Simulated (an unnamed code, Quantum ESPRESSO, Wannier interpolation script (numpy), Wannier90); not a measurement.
**honeycomb GaBi sheet capped with F on both sides: intrinsic spin Hall effect**

Aim: the intrinsic spin Hall conductivity of honeycomb GaBi sheet capped with F on both sides and its change with filling.

Method: PBE, plane waves, spinors with spin–orbit coupling; Wannier interpolation on the unnamed code's states.

Report form: the programs' logs are mostly left out.

## Step 1: Set-up

The cell holds 4 atoms: 1 Ga, 1 Bi and 2 F. Cell: a = 4.788 Å, b = 4.788 Å, c = 17.440 Å, α = 90.0°, β = 90.0°, γ = 120.0°. own sheet built from covalent radii, 13 A of vacuum; start for a relaxation. Vacuum lies along c.

Structure file:

```cif
data_structure
_symmetry_space_group_name_H-M 'P 1'
_symmetry_Int_Tables_number 1
_cell_length_a 4.7876
_cell_length_b 4.7876
_cell_length_c 17.4400
_cell_angle_alpha 90.000
_cell_angle_beta 90.000
_cell_angle_gamma 120.000
_cell_volume 346.19
loop_
_atom_site_label
_atom_site_type_symbol
_atom_site_fract_x
_atom_site_fract_y
_atom_site_fract_z
_atom_site_occupancy
Ga1 Ga 0.33333 0.66667 0.52093 1
Bi2 Bi 0.66667 0.33333 0.48653 1
F3 F 0.33333 0.66667 0.62357 1
F4 F 0.66667 0.33333 0.36898 1
```

 

## Step 2: Coarse relaxation

The built sheet is only a guess, so atoms and in-plane cell are relaxed first, cheaply: no spin–orbit coupling and a coarse mesh. The height of the cell is held.

input.yaml reads:

```yaml
crystal:
  lattice:
    - [4.787586, 0.0, 0.0]
    - [-2.393793, 4.146171, 0.0]
    - [0.0, 0.0, 17.44]
  atoms:
    - { symbol: Ga, position: [0.33333333, 0.66666667, 0.5209289] }
    - { symbol: Bi, position: [0.66666667, 0.33333333, 0.48652523] }
    - { symbol: F, position: [0.33333333, 0.66666667, 0.62356651] }
    - { symbol: F, position: [0.66666667, 0.33333333, 0.36897936] }
kpoints:
  mp_grid: { grid: [4, 4, 1] }
scf:
  occupations: { method: fermi_dirac, width: 0.05 }
  max_iter: 100
hamiltonian:
  xc: pbe
relax:
  adjacent_minimum: "off"
  f_tol: 0.05
  max_steps: 40
  cell: { fix: [c, alpha, beta] }
```

The run is started by

```bash
dft run input.yaml --threads 4 --pin off --max-ram 10240MiB --backend cpu --events-out ev --progress --plain --runs-dir out
```

Wall time 6.3 s (4 threads of Arm Neoverse V2, shared host); peak memory 0.59 GiB; 20 s of CPU time.

Step by step:

| step | energy less that of the first step (eV) | largest force component (eV/Å) | pressure (GPa) | volume (Å³) |
| --- | --- | --- | --- | --- |
| 1 | 0.0000 | 0.2650 | 0.15 | 346.19 |
| 2 | 0.0309 | 0.4744 | 0.33 | 356.58 |
| 3 | -0.0153 | 0.0577 | 0.07 | 355.02 |
| 4 | -0.0150 | 0.0224 | 0.00 | 357.91 |
| 5* | -0.0227 | 0.0228 | 0.04 | 357.91 |
| 6 | -0.0221 | 0.0070 | 0.01 | 360.14 |
| 7* | -0.0232 | 0.0069 | 0.01 | 360.14 |

Relaxation steps marked * repeat the geometry before them on a plane-wave basis chosen anew for their cell, so energy and pressure can jump there. Relaxation step 2 was tried and not accepted.

The run keeps the 6 symmetry operations that it works with, so distortions that break them were not tested.

| cell as run | before | after | change |
| --- | --- | --- | --- |
| a (Å) | 4.788 | 4.883 | +2.0 % |
| b (Å) | 4.788 | 4.883 | +2.0 % |

The atoms that moved most (Å, along periodic axes as changes of fractional coordinates times the final cell, across vacuum about the mean position):

| atom | dx | dy | dz | length |
| --- | --- | --- | --- | --- |
| F4 | 0.000 | 0.000 | 0.057 | 0.057 |
| Ga1 | 0.000 | 0.000 | -0.056 | 0.056 |
| F3 | 0.000 | 0.000 | -0.045 | 0.045 |
| Bi2 | 0.000 | 0.000 | 0.044 | 0.044 |

Final coordinates:

```cif
data_structure
_symmetry_space_group_name_H-M 'P 1'
_symmetry_Int_Tables_number 1
_cell_length_a 4.8831
_cell_length_b 4.8831
_cell_length_c 17.4400
_cell_angle_alpha 90.000
_cell_angle_beta 90.000
_cell_angle_gamma 120.000
_cell_volume 360.14
loop_
_atom_site_label
_atom_site_type_symbol
_atom_site_fract_x
_atom_site_fract_y
_atom_site_fract_z
_atom_site_occupancy
Ga1 Ga 0.33333 0.66667 0.51772 1
Bi2 Bi 0.66667 0.33333 0.48907 1
F3 F 0.33333 0.66667 0.62099 1
F4 F 0.66667 0.33333 0.37223 1
```

## Step 3: Relaxation

A finer mesh and a tighter force limit carry the relaxation on; a new start also renews the basis for the changed cell.

input.yaml reads:

```yaml
crystal:
  lattice:
    - [4.8831387353, 0.0, 0.0]
    - [-2.4415693676, 4.228922195, 0.0]
    - [0.0, 0.0, 17.44]
  atoms:
    - { symbol: Ga, position: [0.3333333333, 0.6666666667, 0.517717096] }
    - { symbol: Bi, position: [0.6666666667, 0.3333333333, 0.4890692055] }
    - { symbol: F, position: [0.3333333333, 0.6666666667, 0.6209885656] }
    - { symbol: F, position: [0.6666666667, 0.3333333333, 0.372225133] }
kpoints:
  mp_grid: { grid: [6, 6, 1] }
scf:
  occupations: { method: fermi_dirac, width: 0.05 }
  max_iter: 100
hamiltonian:
  xc: pbe
relax:
  adjacent_minimum: "off"
  f_tol: 0.01
  max_steps: 60
  cell: { fix: [c, alpha, beta] }
```

The job ended after 5.9 s (4 threads; peak memory 0.64 GiB).

Step by step:

| step | energy less that of the first step (eV) | largest force component (eV/Å) | pressure (GPa) | volume (Å³) |
| --- | --- | --- | --- | --- |
| 1 | 0.0000 | 0.0299 | -0.05 | 360.14 |
| 2 | 0.0001 | 0.0844 | -0.07 | 357.44 |
| 3 | -0.0025 | 0.0150 | -0.02 | 357.29 |
| 4 | -0.0030 | 0.0043 | 0.00 | 356.47 |
| 5* | -0.0014 | 0.0041 | -0.01 | 356.47 |

Relaxation steps marked * repeat the geometry before them on a plane-wave basis chosen anew for their cell, so energy and pressure can jump there. Relaxation step 2 was tried and not accepted.

The run keeps the 6 symmetry operations that it works with, so distortions that break them were not tested.

| cell as run | before | after | change |
| --- | --- | --- | --- |
| a (Å) | 4.883 | 4.858 | -0.5 % |
| b (Å) | 4.883 | 4.858 | -0.5 % |

The atoms that moved most (Å, along periodic axes as changes of fractional coordinates times the final cell, across vacuum about the mean position):

| atom | dx | dy | dz | length |
| --- | --- | --- | --- | --- |
| Ga1 | 0.000 | 0.000 | 0.010 | 0.010 |
| Bi2 | 0.000 | 0.000 | -0.010 | 0.010 |
| F4 | 0.000 | 0.000 | -0.009 | 0.009 |
| F3 | 0.000 | 0.000 | 0.009 | 0.009 |

Final coordinates:

```xyz
4
Lattice="4.8582 0.0000 0.0000 -2.4291 4.2073 0.0000 0.0000 0.0000 17.4400" Properties=species:S:1:pos:R:3
Ga    0.0000    2.8049    9.0393
Bi    2.4291    1.4024    8.5195
F     0.0000    2.8049   10.8391
F     2.4291    1.4024    6.4821
```

## Step 4: The state with spin–orbit coupling

Without spin–orbit coupling the spin Hall conductivity of a non-magnetic crystal vanishes, so the run uses two-component states. It also sets the energy scale for the windows of the Wannier step. A path through the zone is solved too, as a test for the model.

input.yaml reads:

```yaml
crystal:
  lattice:
    - [4.8581757509, 0.0, 0.0]
    - [-2.4290878754, 4.2073036163, 0.0]
    - [0.0, 0.0, 17.44]
  atoms:
    - { symbol: Ga, position: [0.3333333333, 0.6666666667, 0.5183089941] }
    - { symbol: Bi, position: [0.6666666667, 0.3333333333, 0.4885034027] }
    - { symbol: F, position: [0.3333333333, 0.6666666667, 0.6215067089] }
    - { symbol: F, position: [0.6666666667, 0.3333333333, 0.3716808944] }
kpoints:
  mp_grid: { grid: [5, 5, 1] }
  band_path:
    path:
      - [0.0, 0.0, 0.0]
      - [0.5, 0.0, 0.0]
      - [0.3333333333, 0.3333333333, 0.0]
      - [0.0, 0.0, 0.0]
    npoints: 15
scf:
  occupations: { method: fermi_dirac, width: 0.05 }
  n_extra_bands: 12
  max_iter: 120
hamiltonian:
  xc: pbe
magnetization:
  noncollinear: true
  spin_orbit: true
output:
  write_bands: true
  eigenvalues: true
checkpoint:
  write: ck
```

Elapsed: 32 s, on 4 threads; peak memory 1.7 GiB; 2.1 min of CPU time.

Numbers from this step:

| Quantity | Value |
| --- | --- |
| Fermi energy | -3.855 eV |
| gap, the smaller of mesh and path | 0.757 eV |

The run, held to time reversal, converged; its Fermi energy lies at -3.86 eV on this program's zero.

## Step 5: Topological invariants

The run restarts from the converged density, follows the filled states over planes of the zone, and reads parities where the symmetry of the state allows it.

input.yaml, the sections that differ from step 4:

```yaml
kpoints:
  mp_grid: { grid: [5, 5, 1] }
checkpoint:
  read: ck
output:
  topological_invariants: true
# crystal, scf, hamiltonian, magnetization: as in step 4
```

Elapsed: 24 s, on 4 threads; peak memory 1.6 GiB; 87 s of CPU time.

Planes of the zone:

| normal | place | result |
| --- | --- | --- |
| b3 | centre | ν = 1 |

The Z₂ index is 1: the filled bands are those of a quantum spin Hall system, with protected edge states across the direct gap.

## Step 6: Overlaps and projections

Hall sums need up to millions of k-points, far too many to solve directly. Wannier functions carry the Hamiltonian from a coarse mesh to any point. States in the frozen window are kept exactly on the mesh, and the wide outer window gives the s and p orbitals states to project on.

Trial orbitals: Ga 4s, Ga 4p, Ga 3d, Bi 6s, Bi 6p, Bi 5d, F 2s and F 2p (52 spinor functions). The windows are counted from -3.79 eV, midway between the highest filled and the lowest empty state of the run before: outer to 12.6 eV above it, frozen to 3.4 eV.

input.yaml, as its differences from that of step 5:

```diff
@@ -24,2 +24,14 @@
 output:
-  topological_invariants: true
+  wannier:
+    kmesh: [3, 3, 1]
+    projections:
+      - { species: Ga, l: s, shell: 4 }
+      - { species: Ga, l: p, shell: 4 }
+      - { species: Ga, l: d, shell: 3 }
+      - { species: Bi, l: s, shell: 6 }
+      - { species: Bi, l: p, shell: 6 }
+      - { species: Bi, l: d, shell: 5 }
+      - { species: F, l: s, shell: 2 }
+      - { species: F, l: p, shell: 2 }
+    seedname: w
+    disentanglement: { window: [-29.24, 8.76], frozen_window: [-29.24, -0.41] }
```

Run time: 27 s. Hardware: 4 threads; peak memory 1.7 GiB.

The run wrote the overlaps, projections and energies for the next step.

## Step 7: Interpolation on dense meshes

The spin Berry curvature peaks sharply where spin–orbit coupling splits states near the Fermi energy, so the sum is repeated on finer meshes, and a temperature smooths the occupation step.

A script picks the subspace from the projections, lowers the spread by a short descent, and takes spin and orbital operators from the orthonormalised projections. Pairs of states closer than 0.02 eV are damped in the spin and orbital sums (the key broadening serves the optics alone). Meshes are rounded to multiples of the Wannier mesh, and the results are averaged over the point group, which imposes its zeros and equalities. The tops of the windows are set anew from the energies on the Wannier mesh. The cell holds 17.4 Å along the normal, vacuum included. Logs give S/cm of that cell; tables and results give the sheet's conductance, and components with a current or field along the normal have no meaning.

berry.in reads:

```
seed = w
model = projections
fermi_energy = -3.79079
temperature = 100
threads = 4
meshes = 39 39 1  84 84 1  123 123 1
reduce_mesh = true
outer_window = -29.24 8.32
frozen_window = -29.24 -0.41
subspace_iterations = 15
spread_steps = 150
start = atomic
broadening = 0.1
plane = -0.5 -0.5 -0.0  1 0 0  0 1 0
plane_points = 61
bands_file = bands.tsv
path = 0 0 0  0.5 0 -0  0.33333333 0.33333333 -0  0 0 0
check_window = 1.88
```

The run is started by

```bash
python berry.py berry.in
```

Elapsed: 17 s, on 4 threads; peak memory 0.22 GiB.

The model misses the run's bands near the Fermi energy by more than 50 meV r.m.s. or 400 meV, so its sums are not taken as properties.

Read from the output:

- least singular value of the projections: 0.4281
- miss along the path near the Fermi energy, r.m.s.: 0.05312 eV
- miss along the path near the Fermi energy, largest: 0.2072 eV

## Step 8: What came out

* Hall conductivities: none obtained

No Hall value is taken from this chain: the model missed its limits, as told above.

[Logs and program files are shortened in this print: banners, set-up blocks, solver, clock and traceback lines can be left out without a mark of their own.]

[Logs are printed without paths, hosts, clocks, repeated set-up lines and the standing remarks that a program may print on its own settings, such as how far it seeks lower states.]

[Hosts, paths, dates, database ids (printed as entryN), source tags and the programs' standing remarks are cut or masked in the printed files.]

[Where a cell is said to come from a database of computed structures, the database is the Materials Project.]

[Lattice constants of own cells that a recipe calls measured were typed without a cited source.]

[This study's Quantum ESPRESSO runs used version 7.5.]
